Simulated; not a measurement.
# InAs (model cell, started as layered BN type): phonons and vibrational spectra

Aim: the phonons of InAs (model cell, started as layered BN type) at a cell relaxed beforehand at this level. After the zone centre comes a 2×2×1 q mesh on a 12×12×6 k mesh.

Calculated with an electronic-structure code; DFT r2SCAN, scalar-relativistic, plane waves, PAW; PAW set soft_1.

The structure was built from a prototype and need not be the compound's stable phase.

### 1. The starting structure

The structure is hexagonal, space group P6_3/mmc (No. 194). The conventional cell has a = 4.599 Å, b = 4.599 Å, c = 6.016 Å, α = 90.00°, β = 90.00°, γ = 120.00°. In has 5 As at 2.66 to 3.01 Å nearest. Nearest to As lie 5 In at 2.66 to 3.01 Å. Farther neighbours are not listed.

As a file:

```cif
data_structure
_symmetry_space_group_name_H-M 'P 1'
_symmetry_Int_Tables_number 1
_cell_length_a 4.5991
_cell_length_b 4.5991
_cell_length_c 6.0160
_cell_angle_alpha 90.000
_cell_angle_beta 90.000
_cell_angle_gamma 120.000
_cell_volume 110.20
loop_
_atom_site_label
_atom_site_type_symbol
_atom_site_fract_x
_atom_site_fract_y
_atom_site_fract_z
_atom_site_occupancy
In1 In 0.33333 0.66667 0.25000 1
In2 In 0.66667 0.33333 0.75000 1
As3 As 0.66667 0.33333 0.25000 1
As4 As 0.33333 0.66667 0.75000 1
```

### 2. Modes at Γ

The cell comes from relaxations at this level that are not shown. The zone centre comes first: it holds the modes that light can see, as far as symmetry allows. No field response is asked, since the mesh shows no gap.

Contents of input.yaml:

```yaml
crystal:
  lattice:
    - [4.5991165228, 0.0, 0.0]
    - [-2.2995582614, 3.9829517437, 0.0]
    - [0.0, 0.0, 6.0160170848]
  atoms:
    - { symbol: In, position: [0.3333333333, 0.6666666667, 0.25] }
    - { symbol: In, position: [0.6666666667, 0.3333333333, 0.75] }
    - { symbol: As, position: [0.6666666667, 0.3333333333, 0.25] }
    - { symbol: As, position: [0.3333333333, 0.6666666667, 0.75] }
kpoints:
  mp_grid: { grid: [12, 12, 6] }
hamiltonian:
  xc: r2scan
  pseudopotentials: { kind: paw, paw: { folder: soft_1 } }
scf:
  occupations: { method: methfessel_paxton, width: 0.2 }
output:
  eigenvalues: true
phonons:
  method: dfpt
```

The run is started by

```console
$ dft run input.yaml --threads 4 --pin off --max-ram 10240MiB --backend cpu --events-out ev --progress --plain --runs-dir out
```

Numbers of over 12 decimals in the logs are rounded to 6 here.

The log of the run:

```text
Engine: dft, x86_64-unknown-linux-gnu
Pseudopotentials: kind: paw
Pseudopotential: In, paw, valence charge 13, recommended cutoff 500 eV (meta_gga), soft_1/In.paw
Pseudopotential: As, paw, valence charge 15, recommended cutoff 500 eV (meta_gga), soft_1/As.paw
Functional definition: r2SCAN
  parameter k0 = 0.174
  parameter k1 = 0.065
  parameter a1 = 4.9479
  exchange = r2scan_x(k0 = k0, k1 = k1, a1 = a1)
  correlation = r2scan_c
Crystal: 4 atoms, lattice volume = 110.202 Å³
Basis set: ecut = 500 eV, 2787 PW (Γ), exchange–correlation on 180×180×240 points (125 copies of the dense FFT grid, shifted against one another)
Bands: 34, of which v1, the nominal top of the filled ones, is band 28 counted from 1 (27 counted from 0)
Symmetry: 24 space group operations
k-points: 242 of 864 (irreducible under 2 space group operations, time reversal used)
Non-local potential: In, projectors of the file, l = 0: 2, l = 1: 2, l = 2: 2, l = 3: 1
Non-local potential: As, projectors of the file, l = 0: 2, l = 1: 2, l = 2: 3, l = 3: 1
PAW form: soft (Blöchl's): semilocal exchange-correlation on the pseudo side does not see the compensation charge
PAW frozen core: In, regenerated for the run's functional (the file was generated under x = pbe(κ = 0.804, μ = 0.219515), c = pbe(β = 0.066725))
PAW frozen core: As, regenerated for the run's functional (the file was generated under x = pbe(κ = 0.804, μ = 0.219515), c = pbe(β = 0.066725))
PAW one-centre angular grid: In, 590 points (default); XC on 160 Gauss nodes
PAW one-centre angular grid: As, 590 points (default); XC on 160 Gauss nodes
Initial density: superposition of atomic densities (chi_scale 0.1, normalization cell, long waves kept (reshape's long-wave potential 0.00 eV rms))
Initial wavefunctions: pseudopotential atomic-orbital guess
Functional: x = r2scan, c = r2scan; τ floored in thin density (d = 2e-4 eV/Å³)
iter 1 solved again at ethr=1.57e-3 eV; its pass at ethr=3.10e-3 eV (dr2=8.81e-1 eV) is discarded
SCF iter   1: F=—  HF=-20953.424088 eV  |F-HF|=—  |Δ(HF+E_count)|=         —  Δρ=3.07e-2  dr2=8.84e-1  dr2_τ=1.59e-2  ethr=1.57e-3  ⟨swp⟩=1.0  Hψ=44417  notcnv=0
preconditioner: auto → LDOS  [metal: Δε(μ)=0.045 eV  Ē_g=14.529 eV  σ=0.200 eV  W_gap=0.19  n_scr=22 (ndim 8)  ℏωp=21.2 eV  f_vac=0.058  D(μ)=1.71/eV (n_scr^D=8)  β→1.0]
SCF iter   2: F=—  HF=-20953.415826 eV  |F-HF|=—  |Δ(HF+E_count)|=   8.26e-3  S|Δr|=    0.00e0  Δρ=4.91e-3  dr2=1.39e-2  dr2_τ=1.18e-3  ethr=1.57e-3  ⟨swp⟩=2.4  Hψ=11710  notcnv=0
SCF iter   3: F=—  HF=-20953.422696 eV  |F-HF|=—  |Δ(HF+E_count)|=   6.87e-3  S|Δr|=    0.00e0  Δρ=2.30e-3  dr2=4.81e-3  dr2_τ=5.92e-5  ethr=2.47e-5  ⟨swp⟩=2.0  Hψ=15062  notcnv=0
SCF iter   4: F=—  HF=-20953.419524 eV  |F-HF|=—  |Δ(HF+E_count)|=   3.17e-3  S|Δr|=    0.00e0  Δρ=7.53e-4  dr2=4.77e-4  dr2_τ=4.91e-6  ethr=8.58e-6  ⟨swp⟩=2.0  Hψ=15012  notcnv=0
SCF iter   5: F=—  HF=-20953.419419 eV  |F-HF|=—  |Δ(HF+E_count)|=   1.05e-4  S|Δr|=    0.00e0  Δρ=1.53e-4  dr2=4.12e-5  dr2_τ=4.24e-7  ethr=8.51e-7  ⟨swp⟩=2.0  Hψ=12566  notcnv=0
SCF iter   6: F=—  HF=-20953.419389 eV  |F-HF|=—  |Δ(HF+E_count)|=   2.99e-5  S|Δr|=    0.00e0  Δρ=4.87e-5  dr2=2.97e-6  dr2_τ=2.90e-8  ethr=7.36e-8  ⟨swp⟩=2.0  Hψ=15016  notcnv=0
SCF iter   7: F=—  HF=-20953.419389 eV  |F-HF|=—  |Δ(HF+E_count)|=   3.24e-7  S|Δr|=    0.00e0  Δρ=6.71e-6  dr2=4.03e-8  dr2_τ=9.35e-10  ethr=5.31e-9  ⟨swp⟩=2.0  Hψ=15035  notcnv=0
SCF iter   8: F=—  HF=-20953.419389 eV  |F-HF|=—  |Δ(HF+E_count)|=   4.69e-8  S|Δr|=    0.00e0  Δρ=1.15e-6  dr2=7.60e-10  dr2_τ=4.32e-11  ethr=7.19e-11  ⟨swp⟩=2.0  Hψ=15059  notcnv=0
SCF iter   9: F=—  HF=-20953.419389 eV  |F-HF|=—  |Δ(HF+E_count)|=   2.39e-9  S|Δr|=    0.00e0  Δρ=1.38e-7  dr2=1.19e-11  dr2_τ=5.56e-13  ethr=1.36e-12  ⟨swp⟩=2.0  Hψ=15075  notcnv=0
SCF iter  10: F=-20953.419389 eV  HF=-20953.419389 eV  |F-HF|=7.28e-12  |Δ(HF+E_count)|=  2.91e-11  S|Δr|=    0.00e0  Δρ=1.63e-8  dr2=1.29e-13  dr2_τ=6.27e-15  ethr=1.00e-12  ⟨swp⟩=5.9  Hψ=31617  notcnv=0
the search or the solves at the SCF's close seem to have found levels that the self-consistency loop had missed (the run counts 4). By its estimate they hold under 1e-12 electrons; where the run keeps them, the occupations were computed again with them
SCF 1 converged in 10 iterations: F = -20953.419389 eV  dr2 = 1.29e-13
  greatest PAW one-centre occupation: 0.999 electrons in one spin orbital (limit 2), on the As atom at site 3 (counted from 0), in its partial waves of l = 2
DFPT response loops at Γ: preconditioner auto → Kerker (q_TF=auto, 2.437 Å⁻¹) (partly filled bands, converged f_vac=0.117); β = 1.00, the filter's whole step (`scf.mixing.beta` (0.50) is not read by the response loops under this deck's `scf.mixing.preconditioner`; to damp them name `kerker` or `kerker_dos`, under which they read `scf.mixing.beta`, and type it under 1.00, their step now; both keys bind the ground state too); Broyden in place of MSR1
SCF converged after 10 iterations
Stability not checked: this state was not tested for a lower state beside it, because cold or Methfessel-Paxton smearing, or corrected tetrahedra, fill the levels in a way that the test cannot read (fill_not_monotonic; see scf.lower_state_search)
Free energy (F): -20953.419389 eV
Harris-Foulkes:  -20953.419389 eV  (|F-HF|=7.28e-12)
Internal energy: -20953.419601 eV  (E = F + TS)
E sigma→0 (E₀):  -20953.419442 eV
Entropy (-TS):   0.000212 eV (0.053 meV/atom)
Fermi energy:    7.709631 eV
--- Per-component energies (eV) ---
  E_band       = -664.194323
  E_kinetic    = 630.575205
  E_local      = -6912.667845  (includes V_loc(G=0)·N_el)
  E_nonlocal   = -131.116496
  E_hartree    = 3447.220082
  E_xc         = -394.331552
  E_vxc        = -344.270276  (∫ρ·V_xc dr)
  E_paw        = -12521.090303  (= ΣΔE_a)
  E_vpaw       = -822.261695  (= ΣTr[D̂ρ^β])
  E_aug_tail   = -0.000150  (compensation charges beyond the density's cutoff)
  E_vtau       = 21.106777  (kinetic-family band-sum trace: ∫τ·v_τ [+ j·A + Jᵃ·Aᵃ] dr)
  E_ewald      = -5071.024854
  E_core_change = -0.983689  (= ΣΔE_core)
  E_smearing   = 0.000212  (= −TS)
  E_closure    = 0.000000  (closes the sum)
  Σ components = -20953.419389   (vs F -20953.419389, Δ=0.00e0)
--- Band table (eV; the first three rows and the last of 242) ---
  k-point 0: bands = [... 24 lower, 5.6414, 5.6414, 7.2017, 7.2017, 7.5507, 7.9494, 10.9659, 10.9659, ... 2 higher]
  k-point 1: bands = [... 24 lower, 5.7329, 5.8511, 6.5148, 7.0864, 7.0864, 9.1046, 10.9775, 10.9775, ... 2 higher]
  k-point 2: bands = [... 24 lower, 5.9920, 5.9920, 6.7749, 6.7749, 6.8182, 9.7339, 11.1160, 11.1160, ... 2 higher]
  k-point 241: bands = [... 24 lower, 4.5494, 4.5494, 7.6123, 7.6123, 10.6910, 10.6910, 11.3785, 11.3785, ... 2 higher]
--- Phonons (Γ-DFPT): 4 representative perturbations + reference, on 242 of 864 k-points (Σ response iterations 34) ---
  k mesh reduced under 2 symmetry operations, with k and −k counted as one. Each operation leaves every solved perturbation unchanged. A smaller set is not considered because the functional reads the kinetic-energy density
  ASR residual: 1.666e-4 → 0.000e0 eV/Å²; symmetrization residual: 1.204e-4 eV/Å²
  ASR residual per site (eV/Å²): 3.67e-5 3.67e-5 1.67e-4 1.67e-4
  Γ frequencies (cm⁻¹): -120.92 0.00 0.00 0.00 8.77 49.80 49.80 53.93 211.68 211.68 212.67 212.67
  non-analytic LO–TO correction: not included (Born effective charges unavailable; polar crystals: no LO–TO splitting at Γ)
```

Wall time 6.2 min (4 threads of Intel Xeon Platinum 8375C at 2.90GHz (Ice Lake), shared host); peak memory 5 GiB; 24 min of CPU time.

Reading the cycles: dr2 is the Hartree energy of the density residual (eV), the measure of convergence; HF is the Harris–Foulkes estimate of the energy, which meets the free energy F at convergence.

This step gave:

| Property | Result |
| --- | --- |
| volume per atom | 27.55 Å³ |
| gap on the k-mesh | 0 eV |
| sum-rule residual before enforcement | 1.67e-4 eV/Å² |
| point group | 6/mmm |
| highest optical mode at the zone centre (no LO-TO term) | 212.7 cm⁻¹ |
| lowest optical zone-centre mode | -120.9 cm⁻¹ |

Patterns of degenerate modes are one choice out of their space. The modes at Γ (shares of kinetic energy by element, %) (negative means imaginary):

| mode | frequency (cm⁻¹) | symmetry | In % | As % |
| --- | --- | --- | --- | --- |
| 1 | -120.9 | A2u | 39 | 61 |
| 2 | 0.0 | acoustic | 61 | 39 |
| 3 | 0.0 | acoustic | 61 | 39 |
| 4 | 0.0 | acoustic | 61 | 39 |
| 5 | 8.8 | B1g | 100 | 0 |
| 6 | 49.8 | E2g | 61 | 39 |
| 7 | 49.8 | E2g | 61 | 39 |
| 8 | 53.9 | B1g | 0 | 100 |
| 9 | 211.7 | E1u | 39 | 61 |
| 10 | 211.7 | E1u | 39 | 61 |
| 11 | 212.7 | E2g | 39 | 61 |
| 12 | 212.7 | E2g | 39 | 61 |

Displacements in mode 1 (-120.9 cm⁻¹), the largest set to 1:
```
In1  0.00  0.00 -0.65
In2  0.00  0.00 -0.65
As3  0.00  0.00  1.00
As4  0.00  0.00  1.00
```

Displacements in mode 12 (212.7 cm⁻¹), the largest set to 1:
```
In1  0.00 -0.65  0.00
In2  0.00  0.65  0.00
As3  0.00  1.00  0.00
As4  0.00 -1.00  0.00
```

Before it was imposed, the acoustic sum rule was missed by 1.7e-4 eV/Å². Small misses are needed for a sound result but don't prove that mesh and cutoff are converged. The lowest optical mode is imaginary, 120.9i cm⁻¹, so the energy falls along it.

### 3. Phonons on a q mesh

The mesh has a single point along some directions, so zone-edge points there are not solved. Linear response on a 2×2×1 q mesh gives force constants as far as a supercell of that size would.

input.yaml, as its differences from that of step 2:

```diff
@@ -21 +21,9 @@
   method: dfpt
+  qmesh: [2, 2, 1]
+  temperatures: { t_max: 1000, t_step: 50 }
+  qpath:
+    path:
+      - [[0.0, 0.0, 0.0], [0.5, 0.0, 0.0], [0.33333333, 0.33333333, 0.0], [0.0, 0.0, 0.0], [0.0, 0.0, 0.5], [0.5, 0.0, 0.5], [0.33333333, 0.33333333, 0.5], [0.0, 0.0, 0.5]]
+      - [[0.5, 0.0, 0.5], [0.5, 0.0, 0.0]]
+      - [[0.33333333, 0.33333333, 0.5], [0.33333333, 0.33333333, 0.0]]
+    npoints: 10
```

The log of the run:

```text
[...]
Crystal: 4 atoms, lattice volume = 110.202 Å³
Basis set: ecut = 500 eV, 2787 PW (Γ), exchange–correlation on 180×180×240 points (125 copies of the dense FFT grid, shifted against one another)
Bands: 34, of which v1, the nominal top of the filled ones, is band 28 counted from 1 (27 counted from 0)
[... 1 set-up line as in the run before ...]
k-points: 242 of 864 (irreducible under 2 space group operations, time reversal used)
[...]
SCF iter  10: F=-20953.419389 eV  HF=-20953.419389 eV  |F-HF|=7.28e-12  |Δ(HF+E_count)|=  2.91e-11  S|Δr|=    0.00e0  Δρ=1.63e-8  dr2=1.29e-13  dr2_τ=6.27e-15  ethr=1.00e-12  ⟨swp⟩=5.9  Hψ=31617  notcnv=0
[...]
SCF 1 converged in 10 iterations: F = -20953.419389 eV  dr2 = 1.29e-13
[...]
phonons: the bands overlap, so this run is a metal and interpolates without the dipole-dipole term. If the crystal is really an insulator or semiconductor, its LO-TO splitting is missing
[...]
NSCF: frozen V_eff on 76 k-points
[...]
SCF converged after 10 iterations
[...]
Free energy (F): -20953.419389 eV
[...]
Internal energy: -20953.419601 eV  (E = F + TS)
E sigma→0 (E₀):  -20953.419442 eV
Entropy (-TS):   0.000212 eV (0.053 meV/atom)
Fermi energy:    7.709631 eV
[...]
--- Band table (eV; the first three rows and the last of 242) ---
  k-point 0: bands = [... 24 lower, 5.6414, 5.6414, 7.2017, 7.2017, 7.5507, 7.9494, 10.9659, 10.9659, ... 2 higher]
  k-point 1: bands = [... 24 lower, 5.7329, 5.8511, 6.5148, 7.0864, 7.0864, 9.1046, 10.9775, 10.9775, ... 2 higher]
  k-point 2: bands = [... 24 lower, 5.9920, 5.9920, 6.7749, 6.7749, 6.8182, 9.7339, 11.1160, 11.1160, ... 2 higher]
  k-point 241: bands = [... 24 lower, 4.5494, 4.5494, 7.6123, 7.6123, 10.6910, 10.6910, 11.3785, 11.3785, ... 2 higher]
[...]
ASR residual: 1.666e-4 → 0.000e0 eV/Å²; symmetrization residual: 1.204e-4 eV/Å²
  ASR residual per site (eV/Å²): 3.67e-5 3.67e-5 1.67e-4 1.67e-4
[...]
--- Phonons (arbitrary-q DFPT): 2 irreducible q on the 2×2×1 mesh ---
  q = [0.0000, 0.0000, 0.0000] (star 1, of the zone-centre solve; hermiticity 3.09e-5, symmetrization 7.82e-10): -120.92 -0.00 -0.00 0.00 8.77 49.80 49.80 53.93 211.68 211.68 212.67 212.67
  q = [0.0000, -0.5000, 0.0000] (star 3, 6 solved perturbations on 172 of 864 k-point pairs; hermiticity 2.69e-5, symmetrization 4.98e-13): -94.95 -58.71 28.09 56.70 59.63 60.02 134.28 139.93 181.58 191.54 199.46 209.39
  sum rule: each row above includes the acoustic sum rule's correction from the zone centre's row sums; it moved no ω² by more than (0.78 cm⁻¹)²
  mesh force constants: q→R imaginary residual 1.62e-17; ASR residual 1.666e-4 → 0.000e0 eV/Å²; symmetrization residual 1.155e-14 eV/Å²
  interpolated dispersion: 93 rows × 12 modes
  density of states and harmonic sums: on the 16×16×10 q-mesh, interpolated from the force constants of a 2×2×1 supercell (no non-analytic term)
  largest difference from the sums on the solved wave vectors: F 1.23e-1 eV, S 1.66e-4 and C_V 4.56e-5 eV/K
  zero-point energy: 0.074758 eV/cell   skipped modes (ω ≤ 0): 361, of them read as no rigid motion or as one in doubt: 358 (1.997e0 modes/cell left out, lowest -120.92 cm⁻¹)   left out of the sums: 1.67e-1 of the cell's modes: C_V's classical limit lies that fraction below 3 k_B per atom; for a crystal, a wire or a layer, F and S can be off by more, and a phonons.interpolated_qmesh denser along its periods is the remedy for the sampling
```

It took 14 min on 4 threads; peak memory 5.1 GiB.

Numbers from this step:

```
lowest mode on the q mesh (acoustic modes at Γ apart)         : -120.9 cm⁻¹
highest frequency at a solved wavevector (no LO-TO term at Γ) : 212.7 cm⁻¹
```

Frequencies (cm⁻¹) solved at each irreducible wavevector; negative means imaginary. Frequencies by wavevector, by row:

```csv
q in reciprocal lattice units,star,mode 1,mode 2,mode 3,mode 4,mode 10,mode 11,mode 12
0 0 0,1,-120.9,0,0,0,211.7,212.7,212.7
0 -0.5 0,3,-95,-58.7,28.1,56.7,191.5,199.5,209.4
```

Symmetry leaves 2 wavevectors to solve. The lowest mode among them, the acoustic zeros apart, lies at Γ and is imaginary, 120.9i cm⁻¹, so the energy falls along it.

### 4. Another isotope

An isotope changes the mass and not the force constants, so no new electronic calculation is needed; the shifts show which modes move this element.

The same force constants with the mass of In changed from 114.818 to 112.904 u (phonopy, no LO-TO term). Both lists are sorted by frequency; levels can cross, so a row need not hold one and the same mode. Modes under 3 cm⁻¹ are left out. Isotope shifts, by row:

```csv
q,rank,natural mass (cm⁻¹),changed mass (cm⁻¹)
0 0 0,1,-120.9,-121.3
0 0 0,5,8.77,8.84
0 0 0,6,49.8,50.06
0 0 0,7,49.8,50.06
0 0 0,8,53.93,53.93
0 0 0,9,211.7,212.4
0 0 0,10,211.7,212.4
0 0 0,11,212.7,213.4
0 0 0,12,212.7,213.4
0 -0.5 0,1,-94.95,-95.42
0 -0.5 0,2,-58.71,-59.1
0 -0.5 0,3,28.09,28.24
0 -0.5 0,4,56.7,56.9
0 -0.5 0,5,59.63,59.73
0 -0.5 0,6,60.02,60.37
0 -0.5 0,7,134.3,135.2
0 -0.5 0,8,139.9,141.1
0 -0.5 0,9,181.6,181.8
0 -0.5 0,10,191.5,191.6
0 -0.5 0,11,199.5,200.1
0 -0.5 0,12,209.4,209.9
```

A mode of this element alone would shift by +0.84 %. The highest zone-centre frequency without the field goes from 212.7 to 213.4 cm⁻¹ (+0.3 %).

### 5. Results

- space group (within 0.01 Å): P6_3/mmc
- volume per atom: 27.6 Å³
- electronic character: no gap on this mesh
- highest optical mode at the zone centre (no LO-TO term): 213 cm⁻¹
- lowest optical zone-centre mode: -121 cm⁻¹
- lowest mode on the q mesh (acoustic modes at Γ apart): -121 cm⁻¹
- imaginary modes on the 2×2×1 q mesh: yes

**Reading.** Modes are clearly imaginary (beyond 10i cm⁻¹) at 2 of the 2 irreducible wavevectors, most at Γ (120.9i cm⁻¹), so this structure is not a minimum of the energy. The optical modes at Γ span -121 to 213 cm⁻¹ (negative means imaginary). The q mesh is too sparse to interpolate, so only the solved wavevectors are given. With no gap, or one that is small against the smearing, the frequencies hang on the k mesh and the smearing, most of all near Kohn anomalies. A phonon run warned that its eigensolver left some bands unconverged in a pass. The starting cell was built on a prototype and not taken from a measurement, so the phase need not exist. These are harmonic frequencies at zero temperature: anharmonic shifts, linewidths and thermal expansion are left out.

[Logs are printed without paths, hosts, clocks, repeated set-up lines and the standing remarks that a program may print on its own settings, such as how far it seeks lower states.]

[Hosts, paths, dates, database ids (printed as entryN), source tags and the programs' standing remarks are cut or masked in the printed files.]
